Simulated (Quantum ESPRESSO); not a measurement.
# 2H-MoSe2, 2 layers, AA' stacking: a series in biaxial strain, part 5 of 7

Aim: how the results for 2H-MoSe2, 2 layers, AA' stacking change with biaxial strain.

Quantum ESPRESSO 7.5; plane-wave DFT, PBE, GBRV ultrasoft pseudopotentials.

So far. Step 6 (Bands along a path, -4 %): Along this path the valence top lies at K and the conduction bottom between K and Γ. Step 7 (Relaxation with pw.x, -3 %): The relaxation lowers the energy by 8 meV an atom.

### Step 9. Relaxation with pw.x, 3 %

Level of this step: plane-wave DFT, PBE-D3(BJ), GBRV ultrasoft pseudopotentials (Quantum ESPRESSO 7.5).

m7.relax.in reads:

```
&control
  prefix = 'm7.relax'
  outdir = './out'
  pseudo_dir = './pseudo'
  nstep = 40
  forc_conv_thr = 0.0003
  calculation = 'relax'
  tstress = .true.
/
&system
  ibrav = 0
  nat = 6
  ntyp = 2
  ecutwfc = 50
  ecutrho = 250
  vdw_corr = 'grimme-d3'
  dftd3_version = 4
  occupations = 'smearing'
  smearing = 'fd'
  degauss = 0.002
/
&electrons
  conv_thr = 1e-09
  mixing_beta = 0.4
  electron_maxstep = 120
  mixing_mode = 'plain'
/
&ions
/
ATOMIC_SPECIES
  Se  78.9710  se_pbe_v1.uspp.F.UPF
  Mo  95.9500  mo_pbe_v1.uspp.F.UPF
CELL_PARAMETERS angstrom
  3.38031525307000 0.00000000000000 0.00000000000000
  -1.69015762705000 2.92743888216000 0.00000000000000
  0.00000000000000 0.00000000000000 25.26212734700000
ATOMIC_POSITIONS crystal
  Se  0.333333333300 0.666666666700 0.306469707300
  Mo  0.000000000000 0.000000000000 0.372732722200
  Se  0.333333333300 0.666666666700 0.439001827800
  Se  0.000000000000 0.000000000000 0.560998172200
  Mo  0.333333333300 0.666666666700 0.627267277800
  Se  0.000000000000 0.000000000000 0.693530292700
K_POINTS automatic
  12 12 1 0 0 0
```

Started as:

```
OMP_NUM_THREADS=1 mpirun -n 4 pw.x -nk 4 -in m7.relax.in > m7.relax.out
```

The log of the run:

```text
[banner, memory and clock lines left out]
Program PWSCF v.7.5 starts
[...]
Message from routine setup:
[...]
number of electrons       =        52.00
     number of Kohn-Sham states=           31
     kinetic-energy cutoff     =      50.0000  Ry
     charge density cutoff     =     250.0000  Ry
[...]
number of k points=    19  Fermi-Dirac smearing, width (Ry)=  0.0020
[...]
Dense  grid:   112471 G-vectors     FFT dimensions: (  36,  36, 243)
[...]
negative rho (up, down):  2.690E-03 0.000E+00
     Starting wfcs are   42 randomized atomic wfcs
[...]
negative rho (up, down):  2.773E-03 0.000E+00
[...]
estimated scf accuracy    <       0.30618334 Ry
[...]
negative rho (up, down):  2.720E-03 0.000E+00
[...]
estimated scf accuracy    <       0.59761356 Ry
[...]
negative rho (up, down):  2.736E-03 0.000E+00
[...]
estimated scf accuracy    <       0.01519655 Ry
[...]
negative rho (up, down):  2.761E-03 0.000E+00
[...]
estimated scf accuracy    <       0.09636226 Ry
[...]
negative rho (up, down):  2.772E-03 0.000E+00
[...]
estimated scf accuracy    <       0.01403294 Ry
[...]
negative rho (up, down):  2.763E-03 0.000E+00
[...]
estimated scf accuracy    <       0.01873098 Ry
[...]
negative rho (up, down):  2.763E-03 0.000E+00
[...]
estimated scf accuracy    <       0.00193811 Ry
[...]
negative rho (up, down):  2.767E-03 0.000E+00
[...]
estimated scf accuracy    <       0.00018818 Ry
[...]
negative rho (up, down):  2.770E-03 0.000E+00
[...]
estimated scf accuracy    <       0.00030320 Ry
[...]
negative rho (up, down):  2.771E-03 0.000E+00
[...]
estimated scf accuracy    <       0.00010267 Ry
[...]
negative rho (up, down):  2.772E-03 0.000E+00
[...]
estimated scf accuracy    <       0.00004003 Ry
[...]
negative rho (up, down):  2.772E-03 0.000E+00
[...]
estimated scf accuracy    <       0.00000141 Ry
[...]
negative rho (up, down):  2.771E-03 0.000E+00
[...]
estimated scf accuracy    <       0.00000047 Ry
[...]
negative rho (up, down):  2.771E-03 0.000E+00
[...]
estimated scf accuracy    <       0.00000017 Ry
[...]
negative rho (up, down):  2.771E-03 0.000E+00
[...]
estimated scf accuracy    <       0.00000002 Ry
[...]
negative rho (up, down):  2.771E-03 0.000E+00
[...]
estimated scf accuracy    <       0.00000002 Ry
[...]
negative rho (up, down):  2.771E-03 0.000E+00
[...]
estimated scf accuracy    <          8.3E-09 Ry
[...]
negative rho (up, down):  2.771E-03 0.000E+00
[...]
the Fermi energy is     2.9921 ev
!    total energy              =    -453.54511553 Ry
     estimated scf accuracy    <          2.2E-10 Ry
     smearing contrib. (-TS)   =      -0.00000000 Ry
     internal energy E=F+TS    =    -453.54511553 Ry
[...]
one-electron contribution =   -2284.75210863 Ry
     hartree contribution      =    1149.52313135 Ry
     xc contribution           =    -157.43410205 Ry
     ewald contribution        =     839.28023202 Ry
[...]
convergence has been achieved in  18 iterations
     negative rho (up, down):  2.771E-03 0.000E+00
[...]
Total force =     0.039825     Total SCF correction =     0.000065
[...]
negative rho (up, down):  2.771E-03 0.000E+00
[...]
negative rho (up, down):  2.780E-03 0.000E+00
[...]
negative rho (up, down):  2.780E-03 0.000E+00
[...]
estimated scf accuracy    <       0.00008356 Ry
[...]
negative rho (up, down):  2.780E-03 0.000E+00
[...]
estimated scf accuracy    <       0.00020662 Ry
[...]
negative rho (up, down):  2.779E-03 0.000E+00
[...]
estimated scf accuracy    <       0.00000541 Ry
[...]
negative rho (up, down):  2.779E-03 0.000E+00
[...]
estimated scf accuracy    <       0.00000882 Ry
[...]
negative rho (up, down):  2.779E-03 0.000E+00
[...]
estimated scf accuracy    <       0.00000103 Ry
[...]
negative rho (up, down):  2.780E-03 0.000E+00
[...]
estimated scf accuracy    <       0.00000014 Ry
[...]
negative rho (up, down):  2.780E-03 0.000E+00
[...]
estimated scf accuracy    <       0.00000005 Ry
[...]
negative rho (up, down):  2.780E-03 0.000E+00
[...]
the Fermi energy is     2.9877 ev
!    total energy              =    -453.54645405 Ry
     estimated scf accuracy    <          8.7E-10 Ry
     smearing contrib. (-TS)   =      -0.00000000 Ry
     internal energy E=F+TS    =    -453.54645405 Ry
[...]
one-electron contribution =   -2288.84805094 Ry
     hartree contribution      =    1151.55926326 Ry
     xc contribution           =    -157.46334814 Ry
     ewald contribution        =     841.36813410 Ry
[...]
convergence has been achieved in   8 iterations
     negative rho (up, down):  2.780E-03 0.000E+00
[...]
Total force =     0.027318     Total SCF correction =     0.000052
[...]
negative rho (up, down):  2.780E-03 0.000E+00
[...]
negative rho (up, down):  2.789E-03 0.000E+00
[...]
negative rho (up, down):  2.789E-03 0.000E+00
[...]
estimated scf accuracy    <       0.00007136 Ry
[...]
negative rho (up, down):  2.789E-03 0.000E+00
[...]
estimated scf accuracy    <       0.00008617 Ry
[...]
negative rho (up, down):  2.789E-03 0.000E+00
[...]
estimated scf accuracy    <       0.00001080 Ry
[...]
negative rho (up, down):  2.789E-03 0.000E+00
[...]
estimated scf accuracy    <       0.00000212 Ry
[...]
negative rho (up, down):  2.789E-03 0.000E+00
[...]
estimated scf accuracy    <       0.00000349 Ry
[...]
negative rho (up, down):  2.789E-03 0.000E+00
[...]
estimated scf accuracy    <       0.00000012 Ry
[...]
negative rho (up, down):  2.789E-03 0.000E+00
[...]
estimated scf accuracy    <       0.00000012 Ry
[...]
negative rho (up, down):  2.789E-03 0.000E+00
[...]
estimated scf accuracy    <          5.9E-10 Ry
[...]
negative rho (up, down):  2.789E-03 0.000E+00
[...]
estimated scf accuracy    <          2.5E-09 Ry
[...]
negative rho (up, down):  2.789E-03 0.000E+00
[...]
estimated scf accuracy    <          1.5E-09 Ry
[...]
negative rho (up, down):  2.789E-03 0.000E+00
[...]
the Fermi energy is     2.9814 ev
!    total energy              =    -453.54733882 Ry
     estimated scf accuracy    <          2.1E-11 Ry
     smearing contrib. (-TS)   =      -0.00000000 Ry
     internal energy E=F+TS    =    -453.54733882 Ry
[...]
one-electron contribution =   -2293.44803689 Ry
[...]
negative rho (up, down):  2.797E-03 0.000E+00
[...]
negative rho (up, down):  2.797E-03 0.000E+00
[...]
negative rho (up, down):  2.797E-03 0.000E+00
[...]
estimated scf accuracy    <       0.00000006 Ry
[...]
negative rho (up, down):  2.797E-03 0.000E+00
[...]
estimated scf accuracy    <       0.00000012 Ry
[...]
negative rho (up, down):  2.797E-03 0.000E+00
[...]
estimated scf accuracy    <       0.00000002 Ry
[...]
negative rho (up, down):  2.797E-03 0.000E+00
[...]
estimated scf accuracy    <       0.00000001 Ry
[...]
negative rho (up, down):  2.797E-03 0.000E+00
[...]
estimated scf accuracy    <          2.0E-09 Ry
[...]
negative rho (up, down):  2.797E-03 0.000E+00
[...]
estimated scf accuracy    <          1.8E-10 Ry
[...]
negative rho (up, down):  2.797E-03 0.000E+00
[...]
estimated scf accuracy    <          2.6E-10 Ry
[...]
negative rho (up, down):  2.797E-03 0.000E+00
[...]
the Fermi energy is     2.9744 ev
!    total energy              =    -453.54760842 Ry
     estimated scf accuracy    <          1.0E-12 Ry
     smearing contrib. (-TS)   =      -0.00000000 Ry
     internal energy E=F+TS    =    -453.54760842 Ry
[...]
one-electron contribution =   -2298.12101778 Ry
     hartree contribution      =    1156.17033432 Ry
     xc contribution           =    -157.52610236 Ry
     ewald contribution        =     846.09203479 Ry
[...]
convergence has been achieved in   8 iterations
     negative rho (up, down):  2.797E-03 0.000E+00
[...]
Total force =     0.001065     Total SCF correction =     0.000001
[...]
negative rho (up, down):  2.797E-03 0.000E+00
[...]
negative rho (up, down):  2.796E-03 0.000E+00
[...]
negative rho (up, down):  2.796E-03 0.000E+00
[...]
estimated scf accuracy    <       0.00000007 Ry
[...]
negative rho (up, down):  2.796E-03 0.000E+00
[...]
estimated scf accuracy    <       0.00000008 Ry
[...]
negative rho (up, down):  2.796E-03 0.000E+00
[...]
estimated scf accuracy    <       0.00000003 Ry
[...]
negative rho (up, down):  2.796E-03 0.000E+00
[...]
estimated scf accuracy    <       0.00000002 Ry
[...]
negative rho (up, down):  2.796E-03 0.000E+00
[...]
estimated scf accuracy    <          6.2E-09 Ry
[...]
negative rho (up, down):  2.796E-03 0.000E+00
[...]
estimated scf accuracy    <          1.8E-10 Ry
[...]
negative rho (up, down):  2.796E-03 0.000E+00
[...]
estimated scf accuracy    <          4.8E-10 Ry
[...]
negative rho (up, down):  2.796E-03 0.000E+00
[...]
the Fermi energy is     2.9747 ev
!    total energy              =    -453.54761020 Ry
     estimated scf accuracy    <          6.6E-12 Ry
     smearing contrib. (-TS)   =      -0.00000000 Ry
     internal energy E=F+TS    =    -453.54761020 Ry
[...]
one-electron contribution =   -2298.38063836 Ry
     hartree contribution      =    1156.30042148 Ry
     xc contribution           =    -157.52556880 Ry
     ewald contribution        =     846.22103905 Ry
[...]
convergence has been achieved in   8 iterations
     negative rho (up, down):  2.796E-03 0.000E+00
[...]
Total force =     0.001072     Total SCF correction =     0.000014
[...]
negative rho (up, down):  2.796E-03 0.000E+00
[...]
negative rho (up, down):  2.795E-03 0.000E+00
[...]
negative rho (up, down):  2.795E-03 0.000E+00
[...]
estimated scf accuracy    <       0.00000016 Ry
[...]
negative rho (up, down):  2.795E-03 0.000E+00
[...]
estimated scf accuracy    <       0.00000036 Ry
[...]
negative rho (up, down):  2.795E-03 0.000E+00
[...]
estimated scf accuracy    <       0.00000003 Ry
[...]
negative rho (up, down):  2.795E-03 0.000E+00
[...]
estimated scf accuracy    <       0.00000005 Ry
[...]
negative rho (up, down):  2.795E-03 0.000E+00
[...]
estimated scf accuracy    <       0.00000004 Ry
[...]
negative rho (up, down):  2.795E-03 0.000E+00
[...]
estimated scf accuracy    <          5.2E-09 Ry
[...]
negative rho (up, down):  2.795E-03 0.000E+00
[...]
estimated scf accuracy    <          2.1E-09 Ry
[...]
negative rho (up, down):  2.795E-03 0.000E+00
[...]
estimated scf accuracy    <          2.9E-10 Ry
[...]
negative rho (up, down):  2.795E-03 0.000E+00
[...]
the Fermi energy is     2.9753 ev
!    total energy              =    -453.54761313 Ry
     estimated scf accuracy    <          1.9E-12 Ry
     smearing contrib. (-TS)   =      -0.00000000 Ry
     internal energy E=F+TS    =    -453.54761313 Ry
[...]
negative rho (up, down):  2.792E-03 0.000E+00
[...]
Total force =     0.001443     Total SCF correction =     0.000018
[...]
negative rho (up, down):  2.792E-03 0.000E+00
[...]
negative rho (up, down):  2.789E-03 0.000E+00
[...]
negative rho (up, down):  2.789E-03 0.000E+00
[...]
estimated scf accuracy    <       0.00000530 Ry
[...]
negative rho (up, down):  2.789E-03 0.000E+00
[...]
estimated scf accuracy    <       0.00003043 Ry
[...]
negative rho (up, down):  2.789E-03 0.000E+00
[...]
estimated scf accuracy    <       0.00000072 Ry
[...]
negative rho (up, down):  2.789E-03 0.000E+00
[...]
estimated scf accuracy    <       0.00000046 Ry
[...]
negative rho (up, down):  2.789E-03 0.000E+00
[...]
estimated scf accuracy    <       0.00000010 Ry
[...]
negative rho (up, down):  2.789E-03 0.000E+00
[...]
estimated scf accuracy    <       0.00000005 Ry
[...]
negative rho (up, down):  2.789E-03 0.000E+00
[...]
estimated scf accuracy    <          2.3E-09 Ry
[...]
negative rho (up, down):  2.789E-03 0.000E+00
[...]
estimated scf accuracy    <          1.7E-09 Ry
[...]
negative rho (up, down):  2.789E-03 0.000E+00
[...]
estimated scf accuracy    <          2.8E-10 Ry
[...]
negative rho (up, down):  2.789E-03 0.000E+00
[...]
estimated scf accuracy    <          2.8E-11 Ry
[...]
negative rho (up, down):  2.789E-03 0.000E+00
[...]
estimated scf accuracy    <          1.2E-11 Ry
[...]
negative rho (up, down):  2.789E-03 0.000E+00
[...]
the Fermi energy is     2.9789 ev
!    total energy              =    -453.54763467 Ry
     estimated scf accuracy    <          1.2E-13 Ry
     smearing contrib. (-TS)   =      -0.00000000 Ry
     internal energy E=F+TS    =    -453.54763467 Ry
[...]
one-electron contribution =   -2303.57085374 Ry
     hartree contribution      =    1158.89650700 Ry
     xc contribution           =    -157.52382228 Ry
     ewald contribution        =     848.81354206 Ry
[...]
convergence has been achieved in  12 iterations
     negative rho (up, down):  2.789E-03 0.000E+00
[...]
Total force =     0.001683     Total SCF correction =     0.000002
[...]
negative rho (up, down):  2.789E-03 0.000E+00
[...]
negative rho (up, down):  2.786E-03 0.000E+00
[...]
negative rho (up, down):  2.786E-03 0.000E+00
[...]
estimated scf accuracy    <       0.00001304 Ry
[...]
negative rho (up, down):  2.786E-03 0.000E+00
[...]
estimated scf accuracy    <       0.00007631 Ry
[...]
negative rho (up, down):  2.785E-03 0.000E+00
[...]
estimated scf accuracy    <       0.00000161 Ry
[...]
negative rho (up, down):  2.785E-03 0.000E+00
[...]
estimated scf accuracy    <       0.00000075 Ry
[...]
negative rho (up, down):  2.785E-03 0.000E+00
[...]
estimated scf accuracy    <       0.00000020 Ry
[...]
negative rho (up, down):  2.786E-03 0.000E+00
[...]
estimated scf accuracy    <       0.00000009 Ry
[...]
negative rho (up, down):  2.786E-03 0.000E+00
[...]
estimated scf accuracy    <          2.2E-09 Ry
[...]
negative rho (up, down):  2.786E-03 0.000E+00
[...]
estimated scf accuracy    <          3.0E-09 Ry
[...]
negative rho (up, down):  2.786E-03 0.000E+00
[...]
estimated scf accuracy    <          3.5E-10 Ry
[...]
```

It took 14 min on 4 MPI ranks of Arm Neoverse V1, shared host; peak memory 0.99 GiB; 55 min of CPU time.

Step by step:

```
step  energy less that of the first step (eV)  largest force (eV/Å)
   1                                   0.0000                0.5173
   2                                  -0.0182                0.3576
   3                                  -0.0302                0.1795
   4                                  -0.0339                0.0169
   5                                  -0.0339                0.0117
   6                                  -0.0339                0.0139
   7                                  -0.0340                0.0172
   8                                  -0.0340                0.0206
   9                                  -0.0341                0.0242
  10                                  -0.0343                0.0278
  11                                  -0.0345                0.0314
  12                                  -0.0347                0.0334
  13                                  -0.0350                0.0315
  14                                  -0.0351                0.0230
  15                                  -0.0351                0.0146
  16                                  -0.0351                0.0035
```

The atoms that moved most (Å):

```
atom     dx     dy      dz  length
 Se6  0.000  0.000  -0.072   0.072
 Se1  0.000  0.000   0.072   0.072
 Mo2  0.000  0.000   0.038   0.038
 Mo5  0.000  0.000  -0.038   0.038
 Se3  0.000  0.000   0.005   0.005
 Se4  0.000  0.000  -0.005   0.005
```

The relaxed structure:

```xyz
6
Lattice="3.3803 0.0000 0.0000 -1.6902 2.9274 0.0000 0.0000 0.0000 25.2621" Properties=species:S:1:pos:R:3
Se    0.0000    1.9516    7.8137
Mo    0.0000    0.0000    9.4544
Se    0.0000    1.9516   11.0952
Se    0.0000    0.0000   14.1669
Mo    0.0000    1.9516   15.8077
Se    0.0000    0.0000   17.4485
```

The relaxation lowers the energy by 6 meV an atom.

Numbers from this step:

```
free energy  : -6170.8308 eV
Fermi energy : 2.996 eV
```

### Step 10. Self-consistent run, 3 %

Level of this step: plane-wave DFT, PBE, GBRV ultrasoft pseudopotentials (Quantum ESPRESSO 7.5).

m7.scf.in reads:

```
&control
  prefix = 'm7.scf'
  outdir = './out'
  pseudo_dir = './pseudo'
  calculation = 'scf'
  tprnfor = .true.
/
&system
  ibrav = 0
  nat = 6
  ntyp = 2
  ecutwfc = 40
  ecutrho = 200
  occupations = 'smearing'
  smearing = 'fd'
  degauss = 0.002
  nbnd = 30
/
&electrons
  conv_thr = 1e-09
  mixing_beta = 0.4
  electron_maxstep = 120
  mixing_mode = 'plain'
/
ATOMIC_SPECIES
  Se  78.9710  se_pbe_v1.uspp.F.UPF
  Mo  95.9500  mo_pbe_v1.uspp.F.UPF
CELL_PARAMETERS angstrom
  3.38031525307000 0.00000000000000 0.00000000000000
  -1.69015762705000 2.92743888216000 0.00000000000000
  0.00000000000000 0.00000000000000 25.26212734700000
ATOMIC_POSITIONS crystal
  Se  0.333333333300 0.666666666700 0.309303947700
  Mo  0.000000000000 0.000000000000 0.374253409400
  Se  0.333333333300 0.666666666700 0.439203385200
  Se  0.000000000000 0.000000000000 0.560796614800
  Mo  0.333333333300 0.666666666700 0.625746590600
  Se  0.000000000000 0.000000000000 0.690696052300
K_POINTS automatic
  12 12 1 0 0 0
```

Started as:

```
OMP_NUM_THREADS=1 mpirun -n 4 pw.x -nk 4 -in m7.scf.in > m7.scf.out
```

The log of the run:

```text
[banner, memory and clock lines left out]
Program PWSCF v.7.5 starts
[...]
Message from routine setup:
[...]
number of electrons       =        52.00
     number of Kohn-Sham states=           30
     kinetic-energy cutoff     =      40.0000  Ry
     charge density cutoff     =     200.0000  Ry
[...]
number of k points=    19  Fermi-Dirac smearing, width (Ry)=  0.0020
[...]
Dense  grid:    80585 G-vectors     FFT dimensions: (  30,  30, 216)
[...]
negative rho (up, down):  2.959E-03 0.000E+00
     Starting wfcs are   42 randomized atomic wfcs
[...]
negative rho (up, down):  3.043E-03 0.000E+00
[...]
estimated scf accuracy    <       0.29979474 Ry
[...]
negative rho (up, down):  3.005E-03 0.000E+00
[...]
estimated scf accuracy    <       0.50228651 Ry
[...]
negative rho (up, down):  3.012E-03 0.000E+00
[...]
estimated scf accuracy    <       0.01739546 Ry
[...]
negative rho (up, down):  3.029E-03 0.000E+00
[...]
estimated scf accuracy    <       0.09495926 Ry
[...]
negative rho (up, down):  3.042E-03 0.000E+00
[...]
estimated scf accuracy    <       0.02695343 Ry
[...]
negative rho (up, down):  3.035E-03 0.000E+00
[...]
estimated scf accuracy    <       0.00736188 Ry
[...]
negative rho (up, down):  3.032E-03 0.000E+00
[...]
estimated scf accuracy    <       0.00137396 Ry
[...]
negative rho (up, down):  3.032E-03 0.000E+00
[...]
estimated scf accuracy    <       0.00007499 Ry
[...]
negative rho (up, down):  3.033E-03 0.000E+00
[...]
estimated scf accuracy    <       0.00011658 Ry
[...]
negative rho (up, down):  3.033E-03 0.000E+00
[...]
estimated scf accuracy    <       0.00002911 Ry
[...]
negative rho (up, down):  3.032E-03 0.000E+00
[...]
estimated scf accuracy    <       0.00000435 Ry
[...]
negative rho (up, down):  3.032E-03 0.000E+00
[...]
estimated scf accuracy    <       0.00000006 Ry
[...]
negative rho (up, down):  3.032E-03 0.000E+00
[...]
estimated scf accuracy    <          9.5E-09 Ry
[...]
negative rho (up, down):  3.032E-03 0.000E+00
[...]
estimated scf accuracy    <       0.00000004 Ry
[...]
negative rho (up, down):  3.032E-03 0.000E+00
[...]
estimated scf accuracy    <          2.4E-09 Ry
[...]
negative rho (up, down):  3.032E-03 0.000E+00
[...]
the Fermi energy is     2.9968 ev
!    total energy              =    -453.38176937 Ry
     estimated scf accuracy    <          3.4E-10 Ry
     smearing contrib. (-TS)   =      -0.00000000 Ry
     internal energy E=F+TS    =    -453.38176937 Ry
[...]
one-electron contribution =   -2331.96190742 Ry
     hartree contribution      =    1173.09281298 Ry
     xc contribution           =    -157.53359341 Ry
     ewald contribution        =     863.02091848 Ry
     convergence has been achieved in  16 iterations
     negative rho (up, down):  3.032E-03 0.000E+00
[...]
Total force =     0.007141     Total SCF correction =     0.000043
[...]
```

Wall time 56 s (4 MPI ranks); peak memory 0.63 GiB; 3.7 min of CPU time.

Read from the output:

- free energy: -6168.5732 eV
- Fermi energy: 2.997 eV
- valence top, on the run's zero: 2.625 eV
- conduction bottom, on the run's zero: 3.406 eV
- gap by band count: 0.7818 eV

(Part 5 of 7 ends here.)

[Logs are printed without paths, hosts, clocks, repeated set-up lines and the standing remarks that a program may print on its own settings, such as how far it seeks lower states.]

[Hosts, paths, dates, database ids (printed as entryN), source tags and the programs' standing remarks are cut or masked in the printed files.]

[Maps of the electrostatic potential energy from the unnamed code leave out the sawtooth potential of an applied field or a dipole correction, so their vacuum need not be flat; planar profiles and work functions include it.]
